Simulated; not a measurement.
## 1T-TaSe2 bilayer, AA: dipole of the cell against applied field, fitted and tested on a withheld row

System: 1T-TaSe2 bilayer, AA, 4 Se and 2 Ta in the cell. Cell as run: a = 3.454, b = 3.454, c = 27.583 Å, angles 90.0, 90.0, 120.0°, 6 atoms. From the study “1T-TaSe2 bilayer (AA) in a perpendicular field”.

Method: plane-wave DFT, PBE-D4, built-in PAW; response to a field along the normal, atoms held. The program's warnings: xc potential rough in thin density. There is no gap over 0.03 eV, with or without the field. The first relaxation ran with spin and lost its moment, and the later runs have none; other magnetic states were not tried. Spin-orbit coupling is left out, which matters for the bands of elements this heavy.

The table, with one value held back:

| applied field (V/Å) | dipole of the cell (e·Å) |
| --- | --- |
| -0.25 | -0.1683 |
| -0.03 | -0.0202 |
| 0 | 0.0000 |
| 0.03 | 0.0202 |
| 0.15 | 0.1010 |
| 0.25 | ? |

Q: Fit the rows given and predict the dipole of the cell at applied field = 0.25 V/Å.

**Law.** In a weak field the induced dipole is proportional to the field, so the points should lie on a straight line whose intercept is the permanent dipole. In symbols, p = c0 + c1 F, with dipole of the cell in e·Å.

**Fit.** Least squares on 5 rows: the means are -0.02 for F and -0.01346 for the value; the sums about the means are Sxx = 0.0848 and Sxy = 0.057091. So c1 = Sxy/Sxx = 0.673243 and c0 = -0.01346 − c1 × (-0.02) = 4.8585e-6.

| applied field (V/Å) | computed | fit | computed − fit |
| --- | --- | --- | --- |
| -0.25 | -0.1683 | -0.16831 | 0.00001 |
| -0.03 | -0.0202 | -0.02019 | -0.00001 |
| 0 | 0.0000 | 0.00000 | 0.00000 |
| 0.03 | 0.0202 | 0.02020 | 0.00000 |
| 0.15 | 0.1010 | 0.10099 | 0.00001 |

The slope, 0.673 e Å²/V, is the response of the cell; times 14.40 eV Å it is a polarisability volume α of 9.69 Å³. Over the cell's area of 10.33 Å², 4πα/A = 11.8 Å, which in a slab model is d (1 − 1/ε).

**Prediction.** At applied field = 0.25 V/Å the law predicts 0.16832 e·Å. The computed value is 0.1683 e·Å, within one unit of its last digit of the prediction. The row lies beyond the fitted rows, so this is an extrapolation. The miss is of the size of the rounding of the printed values.

Measured cost of this study's runs, whether or not they are used above (PBE-D4, TaSe2, 6 atoms, k-mesh 18×18×1, cutoff 420 eV), all on 4 threads of Arm Neoverse V1, shared host:

| run | runs | wall time |
| --- | --- | --- |
| SCF, bands and DOS | 2 | 40 to 43 s each |
| SCF and bands | 4 | 30 s each |

[Hosts, paths, dates, database ids (printed as entryN), source tags and the programs' standing remarks are cut or masked in the printed files.]

[Maps of the electrostatic potential energy from the program leave out the sawtooth potential of an applied field or a dipole correction, so their vacuum need not be flat; planar profiles and work functions include it.]
